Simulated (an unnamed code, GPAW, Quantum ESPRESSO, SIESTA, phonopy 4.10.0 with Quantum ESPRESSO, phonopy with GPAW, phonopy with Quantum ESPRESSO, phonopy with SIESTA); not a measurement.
# BaW (Pm-3m): frozen phonons in the unit cell

Wanted: relaxed cell and Γ modes of BaW (Pm-3m), from more than one program.

Calculated with Quantum ESPRESSO 7.5; DFT LDA, plane waves, GBRV ultrasoft pseudopotentials (first level).

The structure was built from a prototype and need not be the compound's stable phase.

## Step 1: The starting structure

Symmetry: Pm-3m, No. 221, cubic system. Conventional cell: a = 4.215 Å, b = 4.215 Å, c = 4.215 Å, α = 90.00°, β = 90.00°, γ = 90.00°. Nearest to Ba lie 8 W at 3.65 Å. Nearest to W lie 8 Ba at 3.65 Å. Farther neighbours are not listed.

Coordinates:

```cif
data_structure
_symmetry_space_group_name_H-M 'Pm-3m'
_symmetry_Int_Tables_number 221
_cell_length_a 4.2145
_cell_length_b 4.2145
_cell_length_c 4.2145
_cell_angle_alpha 90.000
_cell_angle_beta 90.000
_cell_angle_gamma 90.000
_cell_volume 74.86
loop_
_atom_site_label
_atom_site_type_symbol
_atom_site_symmetry_multiplicity
_atom_site_Wyckoff_symbol
_atom_site_fract_x
_atom_site_fract_y
_atom_site_fract_z
_atom_site_occupancy
Ba1 Ba 1 a 0.00000 0.00000 0.00000 1
W1 W 1 b 0.50000 0.50000 0.50000 1
```

## Step 2: A probe with smearing

A cheap run with smearing and empty bands tells whether the crystal has a gap, which sets the smearing width and the k meshes later on.

This step: DFT LDA, scalar-relativistic, plane waves, PAW; PAW set soft_1 (unnamed code).

input.yaml reads:

```yaml
crystal:
  lattice:
    - [4.21453768, 0.0, 0.0]
    - [0.0, 4.21453768, 0.0]
    - [0.0, 0.0, 4.21453768]
  atoms:
    - { symbol: Ba, position: [0.0, 0.0, 0.0] }
    - { symbol: W, position: [0.5, 0.5, 0.5] }
kpoints:
  mp_grid: { grid: [4, 4, 4] }
hamiltonian:
  xc: lda
  pseudopotentials: { kind: paw, paw: { folder: soft_1 }, xc_functional: pbe }
scf:
  occupations: { method: gaussian, width: 0.1 }
output:
  forces: true
  stress: true
  eigenvalues: true
```

The run is started by

```
> dft run input.yaml --threads 4 --pin off --max-ram 9216MiB --backend cpu --events-out ev --progress --plain --runs-dir out
```

Numbers of over 12 decimals in the logs are rounded to 6 here.

Output:

```text
Engine: dft, aarch64-unknown-linux-gnu
Pseudopotentials: kind: paw
Pseudopotential: Ba, paw, valence charge 10, recommended cutoff 420 eV (normal), soft_1/Ba.paw
Pseudopotential: W, paw, valence charge 14, recommended cutoff 420 eV (normal), soft_1/W.paw
Functional definition: SPW92
  exchange = slater_x
  correlation = pw_c
Crystal: 2 atoms, lattice volume = 74.860 Å³
Basis set: ecut = 420 eV, 1419 PW (Γ)
Bands: 16, of which v1, the nominal top of the filled ones, is band 12 counted from 1 (11 counted from 0)
Symmetry: 48 space group operations
Space group: Pm-3m (ITA 221), of the structure as read, at distance tolerance 4.2e-5 Å
k-points: 10 of 64
Non-local potential: Ba, projectors of the file, l = 0: 3, l = 1: 2, l = 2: 2, l = 3: 2
Non-local potential: W, projectors of the file, l = 0: 3, l = 1: 2, l = 2: 2, l = 3: 1
[...]
E_ewald      = -1818.316317
  E_core_change = 0.565769  (= ΣΔE_core)
  E_smearing   = -0.070809  (= −TS)
  E_closure    = 0.000000  (closes the sum)
  Σ components = -15904.839566   (vs F -15904.839566, Δ=0.00e0)
--- Forces (eV/Å), atoms counted from 1 ---
  atom   1  Ba    -0.00000000     0.00000000     0.00000000
  atom   2  W      0.00000000    -0.00000000     0.00000000
  max |Σ_I F_I| component: 5.86e-29 eV/Å
--- Stress (GPa, compression-positive) ---
      -10.722008      -0.000000       0.000000
       -0.000000     -10.722008       0.000000
        0.000000       0.000000     -10.722008
  P = ⅓ Tr σ = -10.7220 GPa (-107.220 kbar)
--- Band table (eV; the first three rows and the last of 10) ---
  k-point 0: bands = [... 8 lower, 4.3389, 7.1658, 7.1658, 8.7904, 8.7904, 8.7904, 11.8189, 11.8189]
  k-point 1: bands = [... 8 lower, 5.1441, 7.4401, 7.6098, 8.7298, 8.7298, 8.8878, 11.0476, 11.1056]
  k-point 2: bands = [... 8 lower, 6.5102, 7.6768, 7.8168, 8.6991, 8.6991, 8.9932, 9.4670, 10.3584]
  k-point 9: bands = [... 8 lower, 8.3917, 8.3917, 8.3917, 8.5766, 8.5766, 8.5766, 9.0134, 9.6193]
[key lines of the parts left out:]
SCF converged after 8 iterations
Free energy (F): -15904.839566 eV
Fermi energy:    8.433775 eV
```

Wall time 0.5 s (4 threads of Arm Neoverse V2, shared host); peak memory 0.31 GiB.

Worked out from the results:

* pressure: -10.72 GPa
* volume per atom: 37.43 Å³
* gap on the k-mesh: 0 eV

No gap opens on this mesh, so smearing is kept; the start stands at -11 GPa.

## Step 3: The level's own cell, Quantum ESPRESSO LDA

A level has its own equilibrium cell, which is sought here; levels that aren't relaxed below take the first one's cell. Plane waves with GBRV ultrasoft potentials: the basis doesn't move with the atoms and converges with the cutoff.

This step: DFT LDA, plane waves, GBRV ultrasoft pseudopotentials (Quantum ESPRESSO 7.5).

relax.py reads:

```python
import os
import numpy as np
from ase.io import read, write
from ase.calculators.espresso import Espresso, EspressoProfile
from ase.constraints import FixSymmetry
from ase.optimize import BFGS
from ase.filters import FrechetCellFilter

def calculator(label):
    return Espresso(profile=EspressoProfile(command='mpirun -n 4 pw.x -nk 4', pseudo_dir=os.path.abspath('pseudo')), directory=label,
                    pseudopotentials={'Ba': 'Ba.upf', 'W': 'W.upf'}, kpts=(10, 10, 10),
                    input_data=dict(ecutwfc=54.0, ecutrho=324.0, occupations='smearing', smearing='fd', degauss=0.00735, conv_thr=1e-10,
                                    mixing_beta=0.7, electron_maxstep=200, tprnfor=True, tstress=True, disk_io='none'))

atoms = read('POSCAR')
atoms.set_constraint(FixSymmetry(atoms, symprec=1e-3))
atoms.calc = calculator('relax')
opt = BFGS(FrechetCellFilter(atoms), trajectory='relax.traj')
if not opt.run(fmax=0.002, steps=80):
    raise RuntimeError('relaxation not converged')
print('cell', atoms.cell.cellpar().round(4), 'volume per atom', round(atoms.get_volume() / len(atoms), 4))
```

POSCAR reads:

```
Ba W 
 1.0000000000000000
     4.2145376800000003    0.0000000000000000    0.0000000000000000
     0.0000000000000000    4.2145376800000003    0.0000000000000000
     0.0000000000000000    0.0000000000000000    4.2145376800000003
 Ba  W  
   1   1
Direct
  0.0000000000000000  0.0000000000000000  0.0000000000000000
  0.5000000000000000  0.5000000000000000  0.5000000000000000
```

The run is started by

```
> python relax.py
```

Output:

```text
[clock times left out]
Step          Energy          fmax
BFGS:    0    -3118.174896        2.414050
BFGS:    1    -3118.415422        2.257527
BFGS:    2    -3119.380639        0.797757
BFGS:    3    -3119.418483        0.652193
BFGS:    4    -3119.460438        0.082265
BFGS:    5    -3119.460955        0.007668
BFGS:    6    -3119.460938        0.000066
cell [ 3.6262  3.6262  3.6262 90.     90.     90.    ] volume per atom 23.8416
```

Step by step:

| step | energy less that of the first step (eV) | volume (Å³) |
| --- | --- | --- |
| 1 | 0.0000 | 74.86 |
| 2 | -0.2405 | 71.09 |
| 3 | -1.2057 | 52.66 |
| 4 | -1.2436 | 44.70 |
| 5 | -1.2855 | 48.12 |
| 6 | -1.2861 | 47.72 |
| 7 | -1.2860 | 47.68 |

| cell as run | before | after | change |
| --- | --- | --- | --- |
| a (Å) | 4.215 | 3.626 | -14.0 % |
| b (Å) | 4.215 | 3.626 | -14.0 % |
| c (Å) | 4.215 | 3.626 | -14.0 % |
| volume (Å³/atom) | 37.43 | 23.84 | -36.3 % |

Final coordinates:

```xyz
2
Lattice="3.6262 0.0000 0.0000 0.0000 3.6262 0.0000 0.0000 0.0000 3.6262" Properties=species:S:1:pos:R:3 pbc="T T T"
Ba    0.0000    0.0000    0.0000
W     1.8131    1.8131    1.8131
```

Worked out from the results:

```
volume per atom : 23.84 Å³
```

The cutoff is raised for this step, since the stress converges more slowly than the forces and a low one would shrink the cell.

## Step 4: Forces on displaced atoms, Quantum ESPRESSO LDA (own cell)

At the zone centre all cells move alike, so single atoms of the unit cell are moved, by 0.03 Å along the few directions that symmetry leaves unlike.

forces.py reads:

```python
import os
import numpy as np
from ase.io import read, write
from ase.calculators.espresso import Espresso, EspressoProfile
from glob import glob

def calculator(label):
    return Espresso(profile=EspressoProfile(command='mpirun -n 4 pw.x -nk 4', pseudo_dir=os.path.abspath('pseudo')), directory=label,
                    pseudopotentials={'Ba': 'Ba.upf', 'W': 'W.upf'}, kpts=(10, 10, 10),
                    input_data=dict(ecutwfc=40.0, ecutrho=240.0, occupations='smearing', smearing='fd', degauss=0.00735, conv_thr=1e-10,
                                    mixing_beta=0.7, electron_maxstep=200, tprnfor=True, tstress=False, disk_io='none'))

forces = []
for name in sorted(glob('POSCAR-*')):
    atoms = read(name, format='vasp')
    atoms.calc = calculator(name.replace('POSCAR', 'disp'))
    forces.append(atoms.get_forces())
    print(name, 'energy', round(atoms.get_potential_energy(), 6), 'eV  largest force', round(float(abs(forces[-1]).max()), 5), 'eV/A', flush=True)
np.save('forces.npy', np.array(forces))
```

POSCAR reads:

```
Ba W 
 1.0000000000000000
     3.6262257999999994    0.0000000000000000    0.0000000000000000
     0.0000000000000000    3.6262257999999994    0.0000000000000000
     0.0000000000000000    0.0000000000000000    3.6262257999999994
 Ba  W  
   1   1
Direct
  0.0000000000000000  0.0000000000000000  0.0000000000000000
  0.5000000000000000  0.5000000000000000  0.5000000000000000
```

displace.py reads:

```python
import phonopy
from phonopy.interface.calculator import read_crystal_structure, write_supercells_with_displacements

cell, info = read_crystal_structure('POSCAR', interface_mode='vasp')
ph = phonopy.Phonopy(cell, supercell_matrix=[1, 1, 1], primitive_matrix='P')
ph.generate_displacements(distance=0.03)
write_supercells_with_displacements('vasp', ph.supercell, ph.supercells_with_displacements)
ph.save('phonopy_disp.yaml')
print(len(ph.supercells_with_displacements), 'displaced supercells of', len(ph.supercell), 'atoms')
```

The run is started by

```
> python displace.py
> python forces.py
```

Output:

```text
POSCAR-001 energy -3119.378294 eV  largest force 0.14523 eV/A
POSCAR-002 energy -3119.378357 eV  largest force 0.14524 eV/A
```

The largest force component is 0.15 eV/Å. The forces are taken at 40 Ry, well under the cutoff of the relaxation, so they carry a larger basis error.

## Step 5: Force constants by phonopy, Quantum ESPRESSO LDA (own cell)

Forces over shifts give the constants, symmetry fills in the rest, and the drift of the forces is removed so that the acoustic modes vanish at Γ.

phonons.py reads:

```python
import numpy as np
import phonopy

ph = phonopy.load('phonopy_disp.yaml', produce_fc=False, is_nac=False)
f = np.load('forces.npy')
ph.forces = f - f.mean(axis=1, keepdims=True)
ph.produce_force_constants()
ph.symmetrize_force_constants()
ph.run_qpoints([[0, 0, 0]])
print('THz', np.round(ph.qpoints.frequencies[0], 3))
ph.set_irreps([0, 0, 0], degeneracy_tolerance=0.05)
ph.show_irreps()
```

The run is started by

```
> python phonons.py
```

Output:

```text
THz [-0.   -0.   -0.    3.88  3.88  3.88]

-------------------------------
  Irreducible representations
-------------------------------
q-point: [0. 0. 0.]
Point group: m-3m
Point group at q-point: m-3m

Original rotation matrices:

     1         2         3         4         5         6
 --------  --------  --------  --------  --------  --------
  1  0  0  -1  0  0   0 -1  0   0  1  0  -1  0  0   1  0  0
  0  1  0   0 -1  0   1  0  0  -1  0  0   0 -1  0   0  1  0
  0  0  1   0  0 -1   0  0  1   0  0 -1   0  0  1   0  0 -1

     7         8         9        10        11        12
 --------  --------  --------  --------  --------  --------
  0  1  0   0 -1  0   1  0  0  -1  0  0   0 -1  0   0  1  0
 -1  0  0   1  0  0   0 -1  0   0  1  0  -1  0  0   1  0  0
  0  0  1   0  0 -1   0  0 -1   0  0  1   0  0 -1   0  0  1

    13        14        15        16        17        18
 --------  --------  --------  --------  --------  --------
 -1  0  0   1  0  0   0  1  0   0 -1  0   0  0  1   0  0 -1
  0  1  0   0 -1  0   1  0  0  -1  0  0   1  0  0  -1  0  0
  0  0 -1   0  0  1   0  0 -1   0  0  1   0  1  0   0 -1  0

    19        20        21        22        23        24
 --------  --------  --------  --------  --------  --------
  0  0  1   0  0 -1   0  0  1   0  0 -1   0  0  1   0  0 -1
  0 -1  0   0  1  0  -1  0  0   1  0  0   0  1  0   0 -1  0
  1  0  0  -1  0  0   0 -1  0   0  1  0  -1  0  0   1  0  0

    25        26        27        28        29        30
 --------  --------  --------  --------  --------  --------
  0  0 -1   0  0  1   0  0 -1   0  0  1   0  0 -1   0  0  1
  1  0  0  -1  0  0   0 -1  0   0  1  0  -1  0  0   1  0  0
  0 -1  0   0  1  0  -1  0  0   1  0  0   0  1  0   0 -1  0

    31        32        33        34        35        36
 --------  --------  --------  --------  --------  --------
  0  0 -1   0  0  1   0  1  0   0 -1  0   1  0  0  -1  0  0
[...]
37        38        39        40        41        42
 --------  --------  --------  --------  --------  --------
[...]
43        44        45        46        47        48
 --------  --------  --------  --------  --------  --------
[...]
Transformation matrix:

 1.000  0.000  0.000
 0.000  1.000  0.000
 0.000  0.000  1.000

Rotation matrices after transformation matrix:

     E         i        C4        S4       C4^2       sgh
 --------  --------  --------  --------  --------  --------
[...]
C4        S4       C4^2       sgh       C2        sgd
 --------  --------  --------  --------  --------  --------
[...]
C4^2       sgh       C2        sgd       C3        S6
 --------  --------  --------  --------  --------  --------
[...]
C2        sgd       C3        S6        C4        S4
 --------  --------  --------  --------  --------  --------
[...]
C3        S6        C2        sgd       C3        S6
 --------  --------  --------  --------  --------  --------
[...]
C4        S4        C3        S6        C4        S4
 --------  --------  --------  --------  --------  --------
[...]
0  1  0   0 -1  0   0  0  1   0  0 -1   0  0  1   0  0 -1
  1  0  0  -1  0  0   1  0  0  -1  0  0   0 -1  0   0  1  0

    C3        S6        C2        sgd       C3        S6
 --------  --------  --------  --------  --------  --------
  0 -1  0   0  1  0  -1  0  0   1  0  0   0 -1  0   0  1  0
  0  0  1   0  0 -1   0  0  1   0  0 -1   0  0 -1   0  0  1
 -1  0  0   1  0  0   0  1  0   0 -1  0   1  0  0  -1  0  0

    C2        sgd       C3        S6        C4        S4
 --------  --------  --------  --------  --------  --------
 -1  0  0   1  0  0   0  1  0   0 -1  0   1  0  0  -1  0  0
  0  0 -1   0  0  1   0  0 -1   0  0  1   0  0 -1   0  0  1
  0 -1  0   0  1  0  -1  0  0   1  0  0   0  1  0   0 -1  0

Character table:

  1 (  -0.000): T1u
    ( 3,   0.0) ( 3, 180.0) ( 1,   0.0) ( 1, 180.0) ( 1, 180.0) ( 1,   0.0)
    ( 1,   0.0) ( 1, 180.0) ( 1, 180.0) ( 1,   0.0) ( 1, 180.0) ( 1,   0.0)
    ( 1, 180.0) ( 1,   0.0) ( 1, 180.0) ( 1,   0.0) ( 0,   0.0) ( 0,   0.0)
    ( 1, 180.0) ( 1,   0.0) ( 0,   0.0) ( 0,   0.0) ( 1,   0.0) ( 1, 180.0)
    ( 0,   0.0) ( 0,   0.0) ( 1, 180.0) ( 1,   0.0) ( 0,   0.0) ( 0,   0.0)
    ( 1,   0.0) ( 1, 180.0) ( 0,   0.0) ( 0,   0.0) ( 1,   0.0) ( 1, 180.0)
    ( 0,   0.0) ( 0,   0.0) ( 1, 180.0) ( 1,   0.0) ( 0,   0.0) ( 0,   0.0)
    ( 1, 180.0) ( 1,   0.0) ( 0,   0.0) ( 0,   0.0) ( 1,   0.0) ( 1, 180.0)

  4 (   3.880): T1u
    ( 3,   0.0) ( 3, 180.0) ( 1,   0.0) ( 1, 180.0) ( 1, 180.0) ( 1,   0.0)
    ( 1,   0.0) ( 1, 180.0) ( 1, 180.0) ( 1,   0.0) ( 1, 180.0) ( 1,   0.0)
    ( 1, 180.0) ( 1,   0.0) ( 1, 180.0) ( 1,   0.0) ( 0,   0.0) ( 0,   0.0)
    ( 1, 180.0) ( 1,   0.0) ( 0,   0.0) ( 0,   0.0) ( 1,   0.0) ( 1, 180.0)
    ( 0,   0.0) ( 0,   0.0) ( 1, 180.0) ( 1,   0.0) ( 0,   0.0) ( 0,   0.0)
    ( 1,   0.0) ( 1, 180.0) ( 0,   0.0) ( 0,   0.0) ( 1,   0.0) ( 1, 180.0)
    ( 0,   0.0) ( 0,   0.0) ( 1, 180.0) ( 1,   0.0) ( 0,   0.0) ( 0,   0.0)
    ( 1, 180.0) ( 1,   0.0) ( 0,   0.0) ( 0,   0.0) ( 1,   0.0) ( 1, 180.0)
```

Numbers from this step:

```yaml
highest_optical_zone_centre_mode_no_lo_to_term: 129.4 cm⁻¹
lowest_optical_zone_centre_mode: 129.4 cm⁻¹
```

No LO-TO term; unit eigenvectors of the mass-weighted matrix. Modes at Γ, with each element's share of the kinetic energy:

| mode | frequency (cm⁻¹) | symmetry | Ba % | W % |
| --- | --- | --- | --- | --- |
| 1 | 0.0 | T1u | 43 | 57 |
| 2 | 0.0 | T1u | 43 | 57 |
| 3 | 0.0 | T1u | 43 | 57 |
| 4 | 129.4 | T1u | 57 | 43 |
| 5 | 129.4 | T1u | 57 | 43 |
| 6 | 129.4 | T1u | 57 | 43 |

Displacements in mode 4 (129.4 cm⁻¹), the largest set to 1:
```
Ba1  0.00  0.00  1.00
W2   0.00  0.00 -0.75
```

The lowest optical mode at Γ lies at 129 cm⁻¹.

## Step 6: Relaxing the cell, GPAW LDA

A level has its own equilibrium cell, which is sought here; levels that aren't relaxed below take the first one's cell. Plane waves don't move with the atoms and converge with the cutoff; the PAW setups add fixed atomic parts.

This step: DFT LDA, scalar-relativistic, plane waves, GPAW PAW setups (GPAW 26.7.0).

relax.py reads:

```python
import os
import numpy as np
from ase.io import read, write
from gpaw import GPAW, PW, FermiDirac
from ase.constraints import FixSymmetry
from ase.optimize import BFGS
from ase.filters import FrechetCellFilter

def calculator(label):
    return GPAW(mode=PW(650), xc='LDA', kpts={'size': (12, 12, 12), 'gamma': True}, occupations=FermiDirac(0.1),
                convergence={'forces': 1e-4, 'density': 1e-7}, maxiter=200, txt=label + '.txt')

atoms = read('POSCAR')
atoms.set_constraint(FixSymmetry(atoms, symprec=1e-3))
atoms.calc = calculator('relax')
opt = BFGS(FrechetCellFilter(atoms), trajectory='relax.traj')
if not opt.run(fmax=0.002, steps=80):
    raise RuntimeError('relaxation not converged')
print('cell', atoms.cell.cellpar().round(4), 'volume per atom', round(atoms.get_volume() / len(atoms), 4))
```

POSCAR is that of step 4.

The run is started by

```
> mpirun -n 4 gpaw python relax.py
```

Output:

```text
[clock times left out]
Step          Energy          fmax
BFGS:    0      -10.732139        0.076969
BFGS:    1      -10.732376        0.061480
BFGS:    2      -10.732814        0.000707
cell [ 3.6361  3.6361  3.6361 90.     90.     90.    ] volume per atom 24.0378
cell [ 3.6361  3.6361  3.6361 90.     90.     90.    ] volume per atom 24.0378
cell [ 3.6361  3.6361  3.6361 90.     90.     90.    ] volume per atom 24.0378
cell [ 3.6361  3.6361  3.6361 90.     90.     90.    ] volume per atom 24.0378
```

Step by step:

| step | energy less that of the first step (eV) | volume (Å³) |
| --- | --- | --- |
| 1 | 0.0000 | 47.68 |
| 2 | -0.0002 | 47.76 |
| 3 | -0.0007 | 48.08 |

| conventional cell, symmetrised | before | after | change |
| --- | --- | --- | --- |
| a (Å) | 3.626 | 3.636 | +0.3 % |
| b (Å) | 3.626 | 3.636 | +0.3 % |
| c (Å) | 3.626 | 3.636 | +0.3 % |
| volume (Å³/atom) | 23.84 | 24.04 | +0.8 % |

Final coordinates:

```
Ba W
1.0
     3.63615    0.00000    0.00000
     0.00000    3.63615    0.00000
     0.00000    0.00000    3.63615
Ba W
1 1
Cartesian
  0.0000 0.0000 0.0000
  1.8181 1.8181 1.8181
```

Numbers from this step:

| Quantity | Value |
| --- | --- |
| volume per atom | 24.04 Å³ |

Its volume is 0.8 % above that of the first level. The cutoff is raised for this step, since the stress converges more slowly than the forces and a low one would shrink the cell.

## Step 7: Displaced cells, GPAW LDA (own cell)

forces.py reads:

```python
import os
import numpy as np
from ase.io import read, write
from gpaw import GPAW, PW, FermiDirac
from glob import glob
from ase.parallel import parprint, world

def calculator(label):
    return GPAW(mode=PW(500), xc='LDA', kpts={'size': (12, 12, 12), 'gamma': True}, occupations=FermiDirac(0.1),
                convergence={'forces': 1e-4, 'density': 1e-7}, maxiter=200, txt=label + '.txt')

forces = []
for name in sorted(glob('POSCAR-*')):
    atoms = read(name, format='vasp')
    atoms.calc = calculator(name.replace('POSCAR', 'disp'))
    forces.append(atoms.get_forces())
    parprint(name, 'energy', round(atoms.get_potential_energy(), 6), 'eV  largest force', round(float(abs(forces[-1]).max()), 5), 'eV/A', flush=True)
if world.rank == 0:
    np.save('forces.npy', np.array(forces))
```

POSCAR reads:

```
Ba W 
 1.0000000000000000
     3.6361461000000008    0.0000000000000000    0.0000000000000000
     0.0000000000000000    3.6361461000000008    0.0000000000000000
     0.0000000000000000    0.0000000000000000    3.6361461000000008
 Ba  W  
   1   1
Direct
  0.0000000000000000  0.0000000000000000  0.0000000000000000
  0.5000000000000000  0.5000000000000000  0.5000000000000000
```

displace.py is that of step 4.

The run is started by

```
> python displace.py
> mpirun -n 4 gpaw python forces.py
```

Output:

```text
POSCAR-001 energy -10.665155 eV  largest force 0.15511 eV/A
POSCAR-002 energy -10.665155 eV  largest force 0.15511 eV/A
```

Numbers from this step:

```
net force left over, by displaced cell : 0, 0 eV/Å
```

The largest force component is 0.16 eV/Å.

(Continued in part 2 of 2.)

[Host names and launcher messages were left out of these logs when they were recorded.]

[Logs are printed without paths, hosts, clocks, repeated set-up lines and the standing remarks that a program may print on its own settings, such as how far it seeks lower states.]

[Hosts, paths, dates, database ids (printed as entryN), source tags and the programs' standing remarks are cut or masked in the printed files.]
